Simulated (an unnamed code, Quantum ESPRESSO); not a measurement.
# Rh(100), 5 layers, one monolayer of S on top sites: vacuum level and surface dipole, part 2 of 6

How much energy does it take to lift an electron out of Rh(100), 5 layers, one monolayer of S on top sites, and how far do the settings matter?

Quantum ESPRESSO 7.5; plane-wave DFT, PBE, GBRV ultrasoft pseudopotentials; geometry and cross-check by the unnamed code with PAW datasets.

So far. Step 2 (Relaxation with the unnamed code): The relaxation lowers the energy by 36 meV an atom. Held were the atoms numbered 1, 2 and 3; the forces quoted are those on the free ones.

**3. Self-consistent run**

A dipole correction (tefield, dipfield, eamp = 0) lets each face keep its own vacuum level; its ramp sits in the vacuum at emaxpos, and symmetry is switched off.

Level of this step: plane-wave DFT, PBE, GBRV ultrasoft pseudopotentials (Quantum ESPRESSO 7.5).

scf.in

```
&control
  prefix = 'scf'
  outdir = './out'
  pseudo_dir = './pseudo'
  calculation = 'scf'
  tprnfor = .true.
  tefield = .true.
  dipfield = .true.
/
&system
  ibrav = 0
  nat = 6
  ntyp = 2
  ecutwfc = 40
  ecutrho = 200
  occupations = 'smearing'
  smearing = 'mv'
  degauss = 0.02
  edir = 3
  emaxpos = 0.97
  eopreg = 0.04
  eamp = 0.0
/
&electrons
  conv_thr = 1e-07
  mixing_beta = 0.4
  electron_maxstep = 120
  mixing_mode = 'local-TF'
/
ATOMIC_SPECIES
  Rh  102.9055  rh_pbe_v1.4.uspp.F.UPF
  S   32.0600  s_pbe_v1.4.uspp.F.UPF
CELL_PARAMETERS angstrom
  2.68700576850000 0.00000000000000 0.00000000000000
  0.00000000000000 2.68700576850000 0.00000000000000
  0.00000000000000 0.00000000000000 26.60000000000000
ATOMIC_POSITIONS crystal
  Rh  0.000000000000 0.000000000000 0.312030075200
  Rh  0.500000000000 0.500000000000 0.383458646600
  Rh  0.000000000000 0.000000000000 0.454887218000
  Rh  0.500000000000 0.500000000000 0.527837344329
  Rh  0.000000000000 0.000000000000 0.600798908915
  S   0.000000000000 0.000000000000 0.683995322246
K_POINTS automatic
  10 10 1 0 0 0
```

Command:

```bash
$ OMP_NUM_THREADS=1 mpirun -n 4 pw.x -nk 4 -in scf.in > scf.out
```

The program printed:

```text
Program PWSCF v.7.5 starts
[citation notice left out]

     Parallel version (MPI & OpenMP), running on       4 processor cores
     Number of MPI processes:                 4
     Threads/MPI process:                     1

     MPI processes distributed on     1 nodes
[...]
Current dimensions of program PWSCF are:
     Max number of different atomic species (ntypx) = 10
     Max number of k-points (npk) =  40000
     Max angular momentum in pseudopotentials (lmaxx) =  4
     Presently no symmetry can be used with electric field

     K-points division:     npool     =       4
     Subspace diagonalization in iterative solution of the eigenvalue problem:
     a serial algorithm will be used

     G-vector sticks info
     --------------------
     sticks:   dense  smooth     PW     G-vecs:    dense   smooth      PW
     Sum         421     333    101                62047    44311    8087

     Using Slab Decomposition

     bravais-lattice index     =            0
     lattice parameter (alat)  =       5.0777  a.u.
     unit-cell volume          =    1296.0311 (a.u.)^3
     number of atoms/cell      =            6
     number of atomic types    =            2
     number of electrons       =        81.00
     number of Kohn-Sham states=           49
     kinetic-energy cutoff     =      40.0000  Ry
     charge density cutoff     =     200.0000  Ry
     scf convergence threshold =      1.0E-07
     mixing beta               =       0.4000
     number of iterations used =            8  local-TF  mixing
     Exchange-correlation=  SLA  PW   PBX  PBC
                           (   1   4   3   4   0   0   0)

     celldm(1)=   5.077705  celldm(2)=   0.000000  celldm(3)=   0.000000
     celldm(4)=   0.000000  celldm(5)=   0.000000  celldm(6)=   0.000000

     crystal axes: (cart. coord. in units of alat)
               a(1) = (   1.000000   0.000000   0.000000 )
               a(2) = (   0.000000   1.000000   0.000000 )
               a(3) = (   0.000000   0.000000   9.899495 )

     reciprocal axes: (cart. coord. in units 2 pi/alat)
               b(1) = (  1.000000  0.000000  0.000000 )
               b(2) = (  0.000000  1.000000  0.000000 )
               b(3) = (  0.000000  0.000000  0.101015 )

     PseudoPot. # 1 for Rh read from file:
     ./pseudo/rh_pbe_v1.4.uspp.F.UPF
     Pseudo is Ultrasoft + core correction, Zval = 15.0
     Generated by new atomic code, or converted to UPF format
     Using radial grid of  969 points,  7 beta functions with:
                l(1) =   0
                l(2) =   0
                l(3) =   1
                l(4) =   1
                l(5) =   2
                l(6) =   2
                l(7) =   2
     Q(r) pseudized with  8 coefficients,  rinner =    1.200   1.200   1.200
                                                       1.200   1.200

     PseudoPot. # 2 for S  read from file:
     ./pseudo/s_pbe_v1.4.uspp.F.UPF
     Pseudo is Ultrasoft + core correction, Zval =  6.0
     Generated by new atomic code, or converted to UPF format
     Using radial grid of  907 points,  6 beta functions with:
                l(1) =   0
                l(2) =   0
                l(3) =   1
                l(4) =   1
                l(5) =   2
                l(6) =   2
     Q(r) pseudized with  8 coefficients,  rinner =    1.300   1.300   1.300
                                                       1.300   1.300

     atomic species   valence    mass     pseudopotential
     Rh               15.00   102.90550     Rh( 1.00)
     S                 6.00    32.06000     S ( 1.00)

     No symmetry found

   Cartesian axes

     site n.     atom                  positions (alat units)
         1        Rh     tau(   1) = (   0.0000000   0.0000000   3.0889401  )
         2        Rh     tau(   2) = (   0.5000000   0.5000000   3.7960469  )
         3        Rh     tau(   3) = (   0.0000000   0.0000000   4.5031537  )
         4        Rh     tau(   4) = (   0.5000000   0.5000000   5.2253231  )
         5        Rh     tau(   5) = (   0.0000000   0.0000000   5.9476058  )
         6        S      tau(   6) = (   0.0000000   0.0000000   6.7712082  )

     number of k points=    52  Marzari-Vanderbilt smearing, width (Ry)=  0.0200
                       cart. coord. in units 2pi/alat
        k(    1) = (   0.0000000   0.0000000   0.0000000), wk =   0.0200000
        k(    2) = (   0.0000000   0.1000000   0.0000000), wk =   0.0400000
        k(    3) = (   0.0000000   0.2000000   0.0000000), wk =   0.0400000
        k(    4) = (   0.0000000   0.3000000   0.0000000), wk =   0.0400000
        k(    5) = (   0.0000000   0.4000000   0.0000000), wk =   0.0400000
        k(    6) = (   0.0000000  -0.5000000   0.0000000), wk =   0.0200000
        k(    7) = (   0.1000000   0.0000000   0.0000000), wk =   0.0400000
        k(    8) = (   0.1000000   0.1000000   0.0000000), wk =   0.0400000
        k(    9) = (   0.1000000   0.2000000   0.0000000), wk =   0.0400000
        k(   10) = (   0.1000000   0.3000000   0.0000000), wk =   0.0400000
[...]
k(   52) = (  -0.5000000  -0.5000000   0.0000000), wk =   0.0200000

     Dense  grid:    62047 G-vectors     FFT dimensions: (  24,  24, 240)

     Smooth grid:    44311 G-vectors     FFT dimensions: (  24,  24, 216)

     Initial potential from superposition of free atoms

     starting charge      78.4995, renormalised to      81.0000

     negative rho (up, down):  2.855E-01 0.000E+00

     Adding external electric field

     Computed dipole along edir(3) :
        Dipole               -2.1919 Ry au,         -5.5712 Debye
        Dipole field         -0.0213 Ry au,

        Potential amp.        2.0511 Ry
        Total length         48.2560 bohr

     Starting wfcs are   64 randomized atomic wfcs

     Self-consistent Calculation

     iteration #  1     ecut=    40.00 Ry     beta= 0.40
     Davidson diagonalization with overlap
     ethr =  1.00E-02,  avg # of iterations =  9.4

     negative rho (up, down):  5.095E-01 0.000E+00

     Adding external electric field

     Computed dipole along edir(3) :
        Dipole                7.8339 Ry au,         19.9118 Debye
        Dipole field          0.0760 Ry au,

        Potential amp.       -7.3308 Ry
        Total length         48.2560 bohr

[...]
total energy              =    -879.99239371 Ry
     estimated scf accuracy    <       0.00002961 Ry

     iteration # 89     ecut=    40.00 Ry     beta= 0.40
[...]
negative rho (up, down):  2.948E-01 0.000E+00

[...]
Dipole               -0.0042 Ry au,         -0.0106 Debye
[...]
total energy              =    -879.99239268 Ry
     estimated scf accuracy    <       0.00005937 Ry

     iteration # 90     ecut=    40.00 Ry     beta= 0.40
[...]
negative rho (up, down):  2.948E-01 0.000E+00

[...]
Dipole               -0.0039 Ry au,         -0.0098 Debye
[...]
total energy              =    -879.99239200 Ry
     estimated scf accuracy    <       0.00008087 Ry

     iteration # 91     ecut=    40.00 Ry     beta= 0.40
[...]
negative rho (up, down):  2.947E-01 0.000E+00

[...]
Dipole               -0.0034 Ry au,         -0.0087 Debye
[...]
total energy              =    -879.99239159 Ry
     estimated scf accuracy    <       0.00000089 Ry

     iteration # 92     ecut=    40.00 Ry     beta= 0.40
[...]
negative rho (up, down):  2.946E-01 0.000E+00

[...]
Dipole               -0.0031 Ry au,         -0.0080 Debye
[...]
total energy              =    -879.99239160 Ry
     estimated scf accuracy    <       0.00002640 Ry

     iteration # 93     ecut=    40.00 Ry     beta= 0.40
[...]
negative rho (up, down):  2.946E-01 0.000E+00

[...]
Dipole               -0.0029 Ry au,         -0.0074 Debye
[...]
total energy              =    -879.99239154 Ry
     estimated scf accuracy    <       0.00000762 Ry

     iteration # 94     ecut=    40.00 Ry     beta= 0.40
[...]
negative rho (up, down):  2.946E-01 0.000E+00

[...]
Dipole               -0.0026 Ry au,         -0.0066 Debye
[...]
total energy              =    -879.99239150 Ry
     estimated scf accuracy    <       0.00000111 Ry

     iteration # 95     ecut=    40.00 Ry     beta= 0.40
[...]
negative rho (up, down):  2.946E-01 0.000E+00

[...]
Dipole               -0.0021 Ry au,         -0.0052 Debye
[...]
End of self-consistent calculation

          k = 0.0000 0.0000 0.0000 (  5501 PWs)   bands (ev):

   -41.4307 -41.2742 -41.0845 -41.0587 -41.0587 -40.9425 -40.9425 -40.8677
   -40.8491 -40.8491 -40.6215 -40.6215 -40.4302 -40.4095 -40.4095  -9.4004
    -1.9352  -0.9097  -0.4756  -0.1125   0.2150   0.3181   0.4777   0.6498
     1.2090   1.9182   2.3387   2.7906   2.7906   3.4364   3.4364   3.8562
     4.1579   4.3618   4.3618   4.3980   4.7609   5.1470   5.3939   5.3939
     5.5843   5.8193   5.9781   6.1385   6.2312   6.2312   7.7179   7.7787
     7.7787

          k = 0.0000 0.1000 0.0000 (  5505 PWs)   bands (ev):

   -41.4185 -41.2774 -41.1298 -41.0604 -41.0513 -40.9794 -40.9394 -40.8902
   -40.8571 -40.8479 -40.6552 -40.6197 -40.4463 -40.4258 -40.4071  -9.2520
    -1.6851  -0.7107  -0.3050   0.0682   0.3801   0.4606   0.6296   0.8115
     1.3524   2.0038   2.4560   2.7083   2.8530   3.1484   3.4082   3.4820
     4.0210   4.1651   4.3779   4.4975   4.6906   4.9934   5.0375   5.2127
     5.4219   5.6840   5.8034   5.9974   6.3185   6.5712   6.9990   7.8626
     8.6796

          k = 0.0000 0.2000 0.0000 (  5486 PWs)   bands (ev):

   -41.3919 -41.3033 -41.2120 -41.1053 -41.0597 -41.0307 -40.9320 -40.9283
   -40.8937 -40.8453 -40.7342 -40.6151 -40.5371 -40.4191 -40.4009  -8.8246
    -1.0286  -0.2994   0.0148   0.5370   0.6261   0.7055   0.9111   1.4655
     2.0437   2.2389   2.4342   2.7425   2.8211   2.8668   3.0004   3.2882
     3.3791   3.7775   4.0030   4.3265   4.6210   4.6815   4.7079   4.9797
     5.0206   5.4026   5.5938   6.0581   6.0583   6.2688   7.9379   8.0931
     9.9635

          k = 0.0000 0.3000 0.0000 (  5506 PWs)   bands (ev):

   -41.3994 -41.3792 -41.2570 -41.2072 -41.0952 -41.0021 -40.9778 -40.9468
   -40.9258 -40.8424 -40.8075 -40.6433 -40.6095 -40.4126 -40.3932  -8.1870
    -0.3119  -0.1097   0.2225   0.6754   0.8387   0.9667   1.1123   1.5568
     2.1534   2.4068   2.6640   2.9542   3.0104   3.0419   3.0714   3.1829
     3.2416   3.5395   3.8182   3.8209   4.2545   4.4624   4.6381   5.1634
     5.1648   5.3958   5.6396   6.0256   6.1176   6.6608   8.4113   8.8715
    11.0762

          k = 0.0000 0.4000 0.0000 (  5546 PWs)   bands (ev):

   -41.4585 -41.4558 -41.3242 -41.2115 -41.1023 -41.0560 -40.9726 -40.9657
   -40.9271 -40.8536 -40.8400 -40.7226 -40.6051 -40.4086 -40.3870  -7.5194
    -0.5486  -0.1415  -0.0585   0.5920   0.7414   1.2168   1.2950   1.9969
     2.2194   2.3264   2.5132   2.7623   2.8154   2.8362   3.1363   3.3947
     3.4187   3.5606   4.1400   4.1727   4.5499   4.9359   5.2085   5.3029
     5.5527   5.8884   6.0395   6.1433   6.6957   7.0530   8.7056   9.1553
    10.5468

          k = 0.0000-0.5000 0.0000 (  5566 PWs)   bands (ev):

   -41.4880 -41.4853 -41.3616 -41.1943 -41.1035 -41.0895 -40.9708 -40.9553
   -40.9338 -40.8715 -40.8390 -40.7508 -40.6034 -40.4073 -40.3846  -7.2008
    -1.0603  -0.1920  -0.1563   0.6766   0.6934   1.3872   1.6066   2.1073
     2.1495   2.2809   2.3677   2.6262   2.7178   2.7457   3.2910   3.2921
     3.5107   3.5283   4.0479   4.6482   4.7088   5.0863   5.3016   5.3557
     5.8998   5.9793   6.3621   6.8280   7.8836   8.0006   8.5253   8.5258
     8.8291

[...]
the Fermi energy is     5.5238 ev

!    total energy              =    -879.99239153 Ry
     estimated scf accuracy    <       0.00000007 Ry
     smearing contrib. (-TS)   =      -0.00007071 Ry
     internal energy E=F+TS    =    -879.99232082 Ry

     The total energy is F=E-TS. E is the sum of the following terms:
     one-electron contribution =   -9781.46102108 Ry
     hartree contribution      =    4918.55973786 Ry
     xc contribution           =    -157.98766785 Ry
     ewald contribution        =    4140.89663020 Ry
     electric field correction =       0.00000004 Ry

     convergence has been achieved in  95 iterations

     negative rho (up, down):  2.946E-01 0.000E+00

     Forces acting on atoms (cartesian axes, Ry/au):

     atom    1 type  1   force =     0.00000022    0.00000034    0.01148180
     atom    2 type  1   force =     0.00000026   -0.00000012   -0.02154649
     atom    3 type  1   force =    -0.00000017    0.00000025    0.00961461
     atom    4 type  1   force =     0.00000003   -0.00000020    0.00160303
     atom    5 type  1   force =    -0.00000014   -0.00000022   -0.00184670
     atom    6 type  2   force =    -0.00000020   -0.00000006    0.00069374

     Total force =     0.026363     Total SCF correction =     0.001603

[...]
=------------------------------------------------------------------------------=
   JOB DONE.
=------------------------------------------------------------------------------=
[key lines of the parts left out:]
Dipole field         -0.0000 Ry au,
```

This step gave:

| Property | Result |
| --- | --- |
| free energy | -11972.9064 eV |
| Fermi energy | 5.524 eV |
| dipole along the normal | -0.001083 e·Å |

The run needed 95 iterations to bring the estimated error under 1e-07 Ry; the largest force on any atom, held or free, is 0.55 eV/Å.

**4. Potential by pp.x**

The vacuum level is read from the electrostatic potential (plot_num = 11), averaged over planes.

pot.in

```
&inputpp
  prefix = 'scf'
  outdir = './out'
  filplot = 'pot.dat'
  plot_num = 11
/
```

Command:

```bash
$ OMP_NUM_THREADS=1 mpirun -n 4 pp.x -in pot.in > pot.out
```

The program printed:

```text
[banner, memory and clock lines left out]
Program POST-PROC v.7.5 starts

          URL

     ./out/scf.save/

     IMPORTANT: XC functional enforced from input :
     Exchange-correlation= PBE
                           (   1   4   3   4   0   0   0)
     Any further DFT definition will be discarded
     Please, verify this is what you really want

     negative rho (up, down):  2.946E-01 0.000E+00

     Adding external electric field

     Computed dipole along edir(3) :
        Dipole               -0.0021 Ry au,         -0.0052 Debye
        Dipole field         -0.0000 Ry au,

        Potential amp.        0.0019 Ry
        Total length         48.2560 bohr

     Calling punch_plot, plot_num =  11

     Adding external electric field

     Computed dipole along edir(3) :
        Dipole               -0.0021 Ry au,         -0.0052 Debye
        Dipole field         -0.0000 Ry au,

        Potential amp.        0.0019 Ry
        Total length         48.2560 bohr

     Writing data to file  pot.dat
     Message from routine chdens:
     namelist plot not found or invalid, exiting
```

Numbers from this step:

- work function of the upper face: 5.113 eV
- slope of the potential above: 6.77e-5 eV/Å
- upper vacuum line continued to the top atoms, over the Fermi level: 5.113 eV
- work function of the lower face: 5.086 eV
- slope of the potential below: -1.69e-4 eV/Å
- lower vacuum line continued to the bottom atoms, over the Fermi level: 5.085 eV

Electrostatic potential energy of an electron, with the sawtooth; zero at the Fermi level. The potential energy, planar mean by z:

z (Å), potential energy, planar mean (eV) and a bar from the least value:
```
      0.0        5.1 ##############################
      0.5        5.1 ##############################
      1.0        5.1 ##############################
      1.5        5.1 ##############################
      2.0        5.1 ##############################
      2.5        5.1 ##############################
      3.0        5.1 ##############################
      3.5        5.1 ##############################
      4.0        5.1 ##############################
      4.5        5.1 ##############################
      5.0        5.1 ##############################
      5.5        5.0 ##############################
      6.0        5.0 ##############################
      6.5        4.6 #############################
      7.0        3.3 ###########################
      7.5       -2.2 ####################
      8.0      -12.8 ####
      8.5      -14.4 ##
      9.0       -5.5 ###############
      9.5       -5.7 ##############
     10.0      -14.7 ##
     10.5      -13.4 ###
     11.0       -4.4 ################
     11.5       -7.7 ############
     12.0      -15.6 
     12.5      -11.6 ######
     13.0       -3.1 ##################
     13.5       -8.7 ##########
     14.0      -15.8 
     14.5      -10.4 ########
     15.0       -2.9 ##################
     15.5       -9.7 #########
     16.0      -15.7 
     16.5       -8.5 ##########
     17.0        0.5 #######################
     17.5       -2.1 ####################
     18.0      -15.4 #
     18.5      -12.6 #####
     19.0        0.5 #######################
     19.5        4.2 #############################
     20.0        4.9 ##############################
     20.5        5.1 ##############################
     21.0        5.1 ##############################
     21.5        5.1 ##############################
     22.0        5.1 ##############################
     22.5        5.1 ##############################
     23.0        5.1 ##############################
     23.5        5.1 ##############################
     24.0        5.1 ##############################
     24.5        5.1 ##############################
     25.0        5.1 ##############################
     25.5        5.1 ##############################
     26.0        5.1 ##############################
```

Electrostatic potential energy in the ca plane at fractional y = 0.000, with atoms of Rh and S within 0.2 Å of it. With pseudopotentials it is smooth inside the atoms' cores, unlike the true potential.

Ten even steps from '0' (-65 eV) to '9' (5 eV), each cell a mean:
```
68999962014899998510258600069999999999999999
79999975346899998743478743589999999999999999
99999998778999999877799988899999999999999999
99999999899999999998999999999999999999999999
99999998889999999988899998999999999999999999
89999986557899999755689865689999999999999999
69999963125899998521368610279999999999999999
58999952003799998410157500058999999999999999
```
Columns run along c (16.0 Å, from fractional 0.34 to 0.94 of the cell; values clipped at the 3rd and 97th percentile), rows up along a (2.7 Å). Atoms in or near the plane, at fractional coordinates: Rh at (0.45, 0.00), Rh at (0.60, 0.00), S at (0.68, 0.00).

The vacuum is flat to 0.2 meV/Å, so its level is well defined. Inside the slab the curve depends on the local part of the pseudopotentials; only the vacuum level has a meaning of its own.

[end of part 2 of 6]

[Logs are printed without paths, hosts, clocks, repeated set-up lines and the standing remarks that a program may print on its own settings, such as how far it seeks lower states.]

[Hosts, paths, dates, database ids (printed as entryN), source tags and the programs' standing remarks are cut or masked in the printed files.]

[Maps of the electrostatic potential energy from the unnamed code leave out the sawtooth potential of an applied field or a dipole correction, so their vacuum need not be flat; planar profiles and work functions include it.]
